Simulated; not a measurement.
Records of electronic-structure calculations.

### AlP(110)/C(110) interface (114 atoms): repeated cells from small to large

The cell holds 114 atoms: 12 Al, 12 P and 90 C. Its edges and angles: a = 10.813 Å, b = 7.646 Å, c = 22.677 Å, α = 90.0°, β = 90.0°, γ = 90.0°. It derives from AlP and C. zinc-blende AlP(110), 3 repeat layers, 4 surface cells, strained -1.03 and -1.03 %; diamond-structure C(110), 5 layers, 9 cells, +1.05 and +1.05 %; outer planes 1.78 A apart, 12 A of vacuum above; not relaxed, displaced by a Gaussian of 0.02 A. Regions: AlP, 24 atoms (12 Al and 12 P); C, 90 atoms (90 C). Vacuum lies along c.

| Item | Value |
| --- | --- |
| method | Kohn-Sham DFT, PBE, PAW (set soft_2), plane waves (and 1 further level or step) |
| program | unnamed code |
| settings of one run | cutoff 420 eV, 3×5×1 k-mesh, Gaussian occupations, smearing width 0.025 eV, threads 4, outputs asked (dos, eigenvalues, forces, populations), repeats 1×1×1, PAW set soft 2 |
| cost | 5 runs, 25 min in all on 4 threads of Arm Neoverse V1, shared host (the runs of this entry) |
| notes | The program’s warnings: slots ram shed. 9 levels are partly filled, by over 2 % (on the run’s k-points): no clear gap opens at this level. Levels of broken or missing bonds inside a gap of the host would look the same. The geometry was built by rule, was displaced at random and isn’t relaxed at this level: its force components are 1.6 eV/Å r.m.s. The host structure and its lattice constant were typed by rule, without a check against the phase diagram. Beside vacuum, support functions can miss their usual error bounds without a warning. The main run has no spin polarisation, so any moments at edges, vacancies or dangling bonds can’t form in it. |
| free energy per atom | -333.6208 eV/atom |
| r.m.s. force component | 1.56 eV/Å |
| wall time of the 5 DFT runs | 25 min |

Repeating the cell at Γ samples more k-points: in plane waves the energy difference from the dense mesh goes from 32.4 meV/atom at 114 atoms to 2.88 at 228, and the force difference from 189 to 88 meV/Å. At equal size the support functions lie 3.2 to 3.3 meV/atom below plane waves, likely because their grid holds more waves than 420 eV; no run tests this.

[Hosts, paths, dates, database ids (printed as entryN), source tags and the programs' standing remarks are cut or masked in the printed files.]
